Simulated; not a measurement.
# HfCdS3 (model cell, started as cubic perovskite with Hf in the octahedra), mode at Γ of 46.0i cm⁻¹, pattern of space group no. 161: energy from the parent against largest atomic shift, fitted and tested on a withheld row

System: HfCdS3 (model cell, started as cubic perovskite with Hf in the octahedra), mode at Γ of 46.0i cm⁻¹, pattern of space group no. 161, 2 Cd, 2 Hf and 6 S in the cell. Cell as run: a = 6.882, b = 6.882, c = 6.882 Å, angles 57.1, 57.1, 57.1°, 10 atoms. From the study “HfCdS3 in R-3c, a phase reached by a soft mode: a soft mode frozen in”.

Method: DFT PBEsol, scalar-relativistic, plane waves, PAW; PAW set soft_1. Settings shared by all rows: cutoff 420 eV, 6×6×6 k-mesh. Each path keeps the symmetry of its pattern, so a lower phase may lie along a pattern not tried. Spin-orbit coupling is left out, which can matter for the heavy elements here. The starting cell was built on a prototype and not taken from a measurement, so the phase need not exist.

Computed values, one withheld:

```csv
largest atomic shift (Å),energy from the parent (meV/atom)
0,0.00
0.04,-0.21
0.08,-0.83
0.14,-2.51
0.22,?
0.32,-11.14
0.45,-15.84
0.6,-5.94
```

Q: Fit the rows given and predict the energy from the parent at largest atomic shift = 0.22 Å.

**Law.** Measured from the parent, where it is zero, the energy is expanded in even powers of the amplitude, as for a mode whose two signs are alike. In symbols, E = c2 u² + c4 u⁴ + c6 u⁶, with energy from the parent in meV/atom.

**Fit.** Least squares on 6 rows gives c2 = -132.824, c4 = 200.691 and c6 = 340.094.

```csv
largest atomic shift (Å),computed,fit,computed − fit
0.04,-0.21,-0.212,0.002
0.08,-0.83,-0.842,0.012
0.14,-2.51,-2.524,0.014
0.32,-11.14,-11.132,-0.008
0.45,-15.84,-15.843,0.003
0.6,-5.94,-5.940,0.000
```

The quadratic term is negative, so the parent is unstable along this mode; the fit's minimum lies at u = 0.463 Å, 15.9 meV/atom down.

**Prediction.** At largest atomic shift = 0.22 Å the law predicts -5.920 meV/atom. The computed value is -5.90 meV/atom, 0.020 above the prediction (0.3 % of it). The row lies between fitted rows, so this is an interpolation. The miss is 2.4 times the rms residual of the fit, 0.008.

Wall times in the study that this comes from, which may hold more runs than are used here (PBEsol, HfCdS3, cutoff 420 eV), all on 4 threads of Arm Neoverse V2, shared host:

| run | atoms | k-mesh | q-mesh | runs | wall time |
| --- | --- | --- | --- | --- | --- |
| SCF | 5 | 4×4×4 | – | 1 | 1.1 s |
| cell relaxation | 5 | 8×8×8 | – | 2 | 7.3 to 13 s each |
| DFPT phonons | 5 | 8×8×8 | – | 1 | 68 s |
| DFPT phonons | 5 | 8×8×8 | 2×2×2 | 1 | 5.2 min |
| SCF | 10 | 8×6×6 | – | 8 | 13 to 14 s each |
| cell relaxation | 10 | 8×6×6 | – | 1 | 90 s |
| cell relaxation | 10 | 6×6×8 | – | 1 | 42 s |
| DFPT phonons | 10 | 6×6×8 | – | 1 | 7.8 min |
| SCF | 10 | 8×8×8 | – | 25 | 7.3 to 36 s each |
| cell relaxation | 10 | 8×8×8 | – | 4 | 34 s to 3.9 min each |
| DFPT phonons | 10 | 8×8×8 | – | 1 | 26 min |
| cell relaxation | 10 | 6×6×6 | – | 2 | 18 to 34 s each |
| DFPT phonons | 10 | 6×6×6 | – | 2 | 11 to 19 min each |
| SCF | 10 | 6×6×6 | – | 8 | 7.2 to 12 s each |

[Logs are printed without paths, hosts, clocks, repeated set-up lines and the standing remarks that a program may print on its own settings, such as how far it seeks lower states.]

[Hosts, paths, dates, database ids (printed as entryN), source tags and the programs' standing remarks are cut or masked in the printed files.]
